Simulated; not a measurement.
# Ga(1−x)Al(x)P (zinc blende start): ordered cells across the composition range

Aim: how do volume, mixing energy and zone-centre response change with x in Ga(1−x)Al(x)P (zinc blende start)?

Method: DFT LDA, scalar-relativistic, plane waves, PAW; PAW set soft_1.

Report form: the programs' logs are mostly left out.

### Step 1. Starting point

Symmetry: F-43m, No. 216, cubic system. The conventional cell has a = 5.450 Å, b = 5.450 Å, c = 5.450 Å, α = 90.00°, β = 90.00°, γ = 90.00°. P has 4 Ga at 2.36 Å nearest. Nearest to Ga lie 4 P at 2.36 Å. Farther neighbours are not listed.

### Step 2. First relaxation: x = 0

The cell for x = 0 and its atoms are relaxed from a typed start.

File input.yaml:

```yaml
crystal:
  lattice:
    - [5.45, 0.0, 0.0]
    - [0.0, 5.45, 0.0]
    - [0.0, 0.0, 5.45]
  atoms:
    - { symbol: P, position: [0.25, 0.25, 0.25] }
    - { symbol: P, position: [0.75, 0.75, 0.25] }
    - { symbol: P, position: [0.75, 0.25, 0.75] }
    - { symbol: P, position: [0.25, 0.75, 0.75] }
    - { symbol: Ga, position: [0.0, 0.0, 0.0] }
    - { symbol: Ga, position: [0.5, 0.5, 0.0] }
    - { symbol: Ga, position: [0.5, 0.0, 0.5] }
    - { symbol: Ga, position: [0.0, 0.5, 0.5] }
kpoints:
  mp_grid: { grid: [6, 6, 6] }
hamiltonian:
  xc: lda
  pseudopotentials: { kind: paw, paw: { folder: soft_1 }, xc_functional: pbe }
scf:
  occupations: { method: gaussian, width: 0.02 }
output:
  forces: true
  stress: true
  eigenvalues: true
relax:
  adjacent_minimum: "off"
  f_tol: 0.004
  max_steps: 80
  cell: { stress_tol: 0.04 }
```

On the command line:

```
> dft run input.yaml --threads 4 --pin off --max-ram 16384MiB --backend cpu --events-out ev --progress --plain --runs-dir out
```

Wall time 22 s (4 threads of Arm Neoverse V1, shared host); peak memory 0.53 GiB; 83 s of CPU time.

Step by step:

```tsv
step	energy less that of the first step (eV)	largest force component (eV/Å)	pressure (GPa)	volume (Å³)
1	0.0000	0.0000	-2.72	161.88
2	-0.0423	0.0000	-0.75	158.06
3	-0.0457	0.0000	0.05	156.64
4	-0.0457	0.0000	0.00	156.72
5*	-0.0451	0.0000	0.00	156.72
```

Relaxation steps marked * repeat the geometry before them on a plane-wave basis chosen anew for their cell, so energy and pressure can jump there.

The run keeps the 96 symmetry operations that it works with, so distortions that break them were not tested.

```tsv
conventional cell, symmetrised	before	after	change
a (Å)	5.450	5.391	-1.1 %
b (Å)	5.450	5.391	-1.1 %
c (Å)	5.450	5.391	-1.1 %
volume (Å³/atom)	20.23	19.59	-3.2 %
```

Numbers from this step:

```yaml
pressure: -0.001416 GPa
gap_on_the_k_mesh: 1.387 eV
volume_per_atom: 19.59 Å³
```

The relaxation ends at 19.59 Å³/atom.

The cell shrank by 3.2 % in volume.

### Step 3. A member of the series: x = 0

The relaxation for x = 0 is finished with tight tolerances.

input.yaml, the sections that differ from step 2:

```yaml
crystal:
  lattice:
    - [5.3914712536, 0.0, 0.0]
    - [0.0, 5.3914712536, 0.0]
    - [0.0, 0.0, 5.3914712536]
  atoms:
    - { symbol: P, position: [0.25, 0.25, 0.25] }
    - { symbol: P, position: [0.75, 0.75, 0.25] }
    - { symbol: P, position: [0.75, 0.25, 0.75] }
    - { symbol: P, position: [0.25, 0.75, 0.75] }
    - { symbol: Ga, position: [0.0, 0.0, 0.0] }
    - { symbol: Ga, position: [0.5, 0.5, 0.0] }
    - { symbol: Ga, position: [0.5, 0.0, 0.5] }
    - { symbol: Ga, position: [0.0, 0.5, 0.5] }
scf:
  occupations: { method: fixed }
relax:
  adjacent_minimum: "off"
  f_tol: 0.001
  max_steps: 60
  cell: { stress_tol: 0.01 }
# kpoints, hamiltonian, output: as in step 2
```

Wall time 9.7 s (4 threads); peak memory 0.49 GiB.

Little changed from the start: no atom moved by 0.005 Å and no cell edge by 0.1 %.

The forces vanish by symmetry.

### Step 4. Zone-centre modes of the member: x = 0

The zone-centre modes follow for x = 0, with the response to a field. This cell is a multiple of the primitive cell of the parent lattice, whose zone-edge modes fold onto its centre.

Changes to input.yaml since step 3:

```diff
@@ -22,9 +22,6 @@
 output:
-  forces: true
-  stress: true
   eigenvalues: true
-relax:
-  adjacent_minimum: "off"
-  f_tol: 0.001
-  max_steps: 60
-  cell: { stress_tol: 0.01 }
+phonons:
+  method: dfpt
+  dielectric: true
+  rigid_motions: translations
```

Run time: 1.9 min. Hardware: 4 threads; peak memory 2.2 GiB; 7.1 min of CPU time.

Numbers from this step:

```
sum-rule residual before enforcement                            : 5.89e-5 eV/Å²
miss of the charge sum rule                                     : 0.003804 e
estimated error of the dielectric tensor                        : 0.03467
estimated error of the Born charges                             : 0.01718 e
mean high-frequency dielectric constant                         : 10.64
largest Born charge (third of the trace)                        : -2.049 e
mean static dielectric constant                                 : 12.49
top of the zone-centre spectrum with the field                  : 395.3 cm⁻¹
highest mode at the zone centre of this cell (no LO-TO term)    : 367.1 cm⁻¹
lowest mode at the zone centre of this cell, translations apart : 101.5 cm⁻¹
```

Without the LO-TO term. Patterns of degenerate modes are one choice out of their space. Modes at Γ, with each element's share of the kinetic energy:

```tsv
mode	frequency (cm⁻¹)	P %	Ga %
1	0.0	31	69
2	0.0	31	69
3	0.0	31	69
4	101.5	21	79
5	101.5	21	79
6	101.5	21	79
7	101.5	21	79
8	101.5	21	79
9	101.5	21	79
10	251.1	0	100
11	251.1	0	100
12	251.1	0	100
13	362.5	79	21
14	362.5	79	21
15	362.5	79	21
16	362.5	79	21
17	362.5	79	21
18	362.5	79	21
19	365.0	69	31
20	365.0	69	31
21	365.0	69	31
22	367.1	100	0
23	367.1	100	0
24	367.1	100	0
```

Displacements in mode 9 (101.5 cm⁻¹), the largest set to 1:
```
P1   0.77  0.07 -0.06
P2   0.63  0.99  0.06
P3  -0.63 -0.07 -0.19
P4  -0.77 -0.99  0.19
Ga5  0.52  1.00 -0.50
Ga6  0.85  0.82  0.50
Ga7 -0.85 -1.00  0.69
Ga8 -0.52 -0.82 -0.69
```

Displacements in mode 22 (367.1 cm⁻¹), the largest set to 1:
```
P1   0.15  0.34 -1.00
P2  -0.15 -0.34 -1.00
P3  -0.15  0.34  1.00
P4   0.15 -0.34  1.00
Ga5  0.00  0.00  0.00
Ga6  0.00  0.00  0.00
Ga7  0.00  0.00  0.00
Ga8  0.00  0.00  0.00
```

Levels of the cell without the LO-TO term. Lines of the infrared spectrum (strongest = 100):

```tsv
position (cm⁻¹)	relative intensity
102	0.0
251	0.0
362	0.0
365	100
367	0.0
```

Without the field, and with the three translations set apart, the lowest mode of the cell is real, 102 cm⁻¹, and the highest lies at 367.1 cm⁻¹.

The log warns of the k mesh: “the force constants stand on the 6×6×6 k-mesh, whose period is 10.40 times the interband length at k = (0.0000, 0.0000, 0.0000), direct gap 1.432 eV, under 14: take them and everything formed from them as unconverged”. So the frequencies of this run count as unconverged too.

### Step 5. First relaxation: x = 1

The cell for x = 1 and its atoms are relaxed from a typed start.

System of this step: AlP. Symmetry: F-43m, No. 216, cubic system. The conventional cell has a = 5.460 Å, b = 5.460 Å, c = 5.460 Å, α = 90.00°, β = 90.00°, γ = 90.00°. Nearest to Al lie 4 P at 2.36 Å. Nearest to P lie 4 Al at 2.36 Å. Farther neighbours are not listed.

File input.yaml:

```yaml
crystal:
  lattice:
    - [5.46, 0.0, 0.0]
    - [0.0, 5.46, 0.0]
    - [0.0, 0.0, 5.46]
  atoms:
    - { symbol: Al, position: [0.0, 0.0, 0.0] }
    - { symbol: Al, position: [0.5, 0.5, 0.0] }
    - { symbol: Al, position: [0.5, 0.0, 0.5] }
    - { symbol: Al, position: [0.0, 0.5, 0.5] }
    - { symbol: P, position: [0.25, 0.25, 0.25] }
    - { symbol: P, position: [0.75, 0.75, 0.25] }
    - { symbol: P, position: [0.75, 0.25, 0.75] }
    - { symbol: P, position: [0.25, 0.75, 0.75] }
kpoints:
  mp_grid: { grid: [6, 6, 6] }
hamiltonian:
  xc: lda
  pseudopotentials: { kind: paw, paw: { folder: soft_1 }, xc_functional: pbe }
scf:
  occupations: { method: gaussian, width: 0.02 }
output:
  forces: true
  stress: true
  eigenvalues: true
relax:
  adjacent_minimum: "off"
  f_tol: 0.004
  max_steps: 80
  cell: { stress_tol: 0.04 }
```

It took 8.8 s on 4 threads; peak memory 0.41 GiB.

Step by step:

```tsv
step	energy less that of the first step (eV)	largest force component (eV/Å)	pressure (GPa)	volume (Å³)
1	0.0000	0.0000	-1.26	162.77
2	-0.0090	0.0000	-0.28	160.95
3	-0.0095	0.0000	0.01	160.44
4*	-0.0093	0.0000	0.00	160.44
```

Relaxation steps marked * repeat the geometry before them on a plane-wave basis chosen anew for their cell, so energy and pressure can jump there.

The run keeps the 96 symmetry operations that it works with, so distortions that break them were not tested.

```tsv
conventional cell, symmetrised	before	after	change
a (Å)	5.460	5.434	-0.5 %
b (Å)	5.460	5.434	-0.5 %
c (Å)	5.460	5.434	-0.5 %
volume (Å³/atom)	20.35	20.05	-1.4 %
```

The relaxed structure:

```cif
data_structure
_symmetry_space_group_name_H-M 'P 1'
_symmetry_Int_Tables_number 1
_cell_length_a 5.4338
_cell_length_b 5.4338
_cell_length_c 5.4338
_cell_angle_alpha 90.000
_cell_angle_beta 90.000
_cell_angle_gamma 90.000
_cell_volume 160.44
loop_
_atom_site_label
_atom_site_type_symbol
_atom_site_fract_x
_atom_site_fract_y
_atom_site_fract_z
_atom_site_occupancy
Al1 Al 0.00000 0.00000 0.00000 1
Al2 Al 0.50000 0.50000 0.00000 1
Al3 Al 0.50000 0.00000 0.50000 1
Al4 Al 0.00000 0.50000 0.50000 1
P5 P 0.25000 0.25000 0.25000 1
P6 P 0.75000 0.75000 0.25000 1
P7 P 0.75000 0.25000 0.75000 1
P8 P 0.25000 0.75000 0.75000 1
```

The relaxation ends at 20.05 Å³/atom.

The cell shrank by 1.4 % in volume.

### Step 6. Relaxation of a member: x = 1

The relaxation for x = 1 is finished with tight tolerances.

input.yaml, the sections that differ from step 5:

```yaml
crystal:
  lattice:
    - [5.4337515363, 0.0, 0.0]
    - [0.0, 5.4337515363, 0.0]
    - [0.0, 0.0, 5.4337515363]
  atoms:
    - { symbol: Al, position: [0.0, 0.0, 0.0] }
    - { symbol: Al, position: [0.5, 0.5, 0.0] }
    - { symbol: Al, position: [0.5, 0.0, 0.5] }
    - { symbol: Al, position: [0.0, 0.5, 0.5] }
    - { symbol: P, position: [0.25, 0.25, 0.25] }
    - { symbol: P, position: [0.75, 0.75, 0.25] }
    - { symbol: P, position: [0.75, 0.25, 0.75] }
    - { symbol: P, position: [0.25, 0.75, 0.75] }
scf:
  occupations: { method: fixed }
relax:
  adjacent_minimum: "off"
  f_tol: 0.001
  max_steps: 60
  cell: { stress_tol: 0.01 }
# kpoints, hamiltonian, output: as in step 5
```

The job ended after 5.2 s (4 threads; peak memory 0.4 GiB).

Little changed from the start: no atom moved by 0.005 Å and no cell edge by 0.1 %.

The forces vanish by symmetry.

### Step 7. Zone-centre modes of the member: x = 1

The zone-centre modes follow for x = 1, with the response to a field. This cell is a multiple of the primitive cell of the parent lattice, whose zone-edge modes fold onto its centre.

Changes to input.yaml since step 6:

```diff
@@ -22,9 +22,6 @@
 output:
-  forces: true
-  stress: true
   eigenvalues: true
-relax:
-  adjacent_minimum: "off"
-  f_tol: 0.001
-  max_steps: 60
-  cell: { stress_tol: 0.01 }
+phonons:
+  method: dfpt
+  dielectric: true
+  rigid_motions: translations
```

The job ended after 47 s (4 threads; peak memory 1.3 GiB; 2.9 min of CPU time).

Without the LO-TO term. Patterns of degenerate modes are one choice out of their space. Modes at Γ, with each element's share of the kinetic energy:

```tsv
mode	frequency (cm⁻¹)	Al %	P %
1	0.0	47	53
2	0.0	47	53
3	0.0	47	53
4	137.8	52	48
5	137.8	52	48
6	137.8	52	48
7	137.8	52	48
8	137.8	52	48
9	137.8	52	48
10	353.5	0	100
11	353.5	0	100
12	353.5	0	100
13	412.3	100	0
14	412.3	100	0
15	412.3	100	0
16	413.7	48	52
17	413.7	48	52
18	413.7	48	52
19	413.7	48	52
20	413.7	48	52
21	413.7	48	52
22	440.2	53	47
23	440.2	53	47
24	440.2	53	47
```

Levels of the cell without the LO-TO term. Lines of the infrared spectrum (strongest = 100):

```tsv
position (cm⁻¹)	relative intensity
138	0.0
354	0.0
412	0.0
414	0.0
440	100
```

Without the field, and with the three translations set apart, the lowest mode of the cell is real, 138 cm⁻¹, and the highest lies at 440.2 cm⁻¹.

### Step 8. First relaxation: x = 0.5

The cell for x = 0.5 and its atoms are relaxed from a typed start.

System of this step: AlGaP2. It takes space group P-4m2 (No. 115, tetragonal). Conventional cell: a = 3.857 Å, b = 3.857 Å, c = 5.455 Å, α = 90.00°, β = 90.00°, γ = 90.00°. Al has 4 P at 2.36 Å nearest. Nearest to P lie 2 Al at 2.36 Å and 2 Ga at 2.36 Å. Nearest to Ga lie 4 P at 2.36 Å. Farther neighbours are not listed.

File input.yaml:

```yaml
crystal:
  lattice:
    - [5.455, 0.0, 0.0]
    - [0.0, 5.455, 0.0]
    - [0.0, 0.0, 5.455]
  atoms:
    - { symbol: Al, position: [0.0, 0.0, 0.0] }
    - { symbol: Al, position: [0.5, 0.5, 0.0] }
    - { symbol: P, position: [0.25, 0.25, 0.25] }
    - { symbol: P, position: [0.75, 0.75, 0.25] }
    - { symbol: P, position: [0.75, 0.25, 0.75] }
    - { symbol: P, position: [0.25, 0.75, 0.75] }
    - { symbol: Ga, position: [0.5, 0.0, 0.5] }
    - { symbol: Ga, position: [0.0, 0.5, 0.5] }
kpoints:
  mp_grid: { grid: [6, 6, 6] }
hamiltonian:
  xc: lda
  pseudopotentials: { kind: paw, paw: { folder: soft_1 }, xc_functional: pbe }
scf:
  occupations: { method: gaussian, width: 0.02 }
output:
  forces: true
  stress: true
  eigenvalues: true
relax:
  adjacent_minimum: "off"
  f_tol: 0.004
  max_steps: 80
  cell: { stress_tol: 0.04 }
```

The job ended after 27 s (4 threads; peak memory 0.53 GiB).

The steps of the relaxation:

```tsv
step	energy less that of the first step (eV)	largest force component (eV/Å)	pressure (GPa)	volume (Å³)
1	0.0000	0.0537	-1.93	162.32
2	-0.0217	0.0131	-0.49	159.57
3	-0.0232	0.0005	0.02	158.66
4*	-0.0228	0.0006	0.02	158.66
```

Relaxation steps marked * repeat the geometry before them on a plane-wave basis chosen anew for their cell, so energy and pressure can jump there.

Forces are held to the 16 operations that the run works with; a distortion that breaks them can't arise in this run.

```tsv
cell as run	before	after	change
a (Å)	5.455	5.414	-0.7 %
b (Å)	5.455	5.414	-0.7 %
c (Å)	5.455	5.412	-0.8 %
volume (Å³/atom)	20.29	19.83	-2.3 %
```

Final coordinates:

```cif
data_structure
_symmetry_space_group_name_H-M 'P 1'
_symmetry_Int_Tables_number 1
_cell_length_a 5.4144
_cell_length_b 5.4144
_cell_length_c 5.4123
_cell_angle_alpha 90.000
_cell_angle_beta 90.000
_cell_angle_gamma 90.000
_cell_volume 158.66
loop_
_atom_site_label
_atom_site_type_symbol
_atom_site_fract_x
_atom_site_fract_y
_atom_site_fract_z
_atom_site_occupancy
Al1 Al 0.00000 0.00000 0.00000 1
Al2 Al 0.50000 0.50000 0.00000 1
P3 P 0.25000 0.25000 0.25077 1
P4 P 0.75000 0.75000 0.25077 1
P5 P 0.75000 0.25000 0.74923 1
P6 P 0.25000 0.75000 0.74923 1
Ga7 Ga 0.50000 0.00000 0.50000 1
Ga8 Ga 0.00000 0.50000 0.50000 1
```

The relaxation ends at 19.83 Å³/atom.

(Continued in part 2 of 2.)

[Logs are printed without paths, hosts, clocks, repeated set-up lines and the standing remarks that a program may print on its own settings, such as how far it seeks lower states.]

[Hosts, paths, dates, database ids (printed as entryN), source tags and the programs' standing remarks are cut or masked in the printed files.]
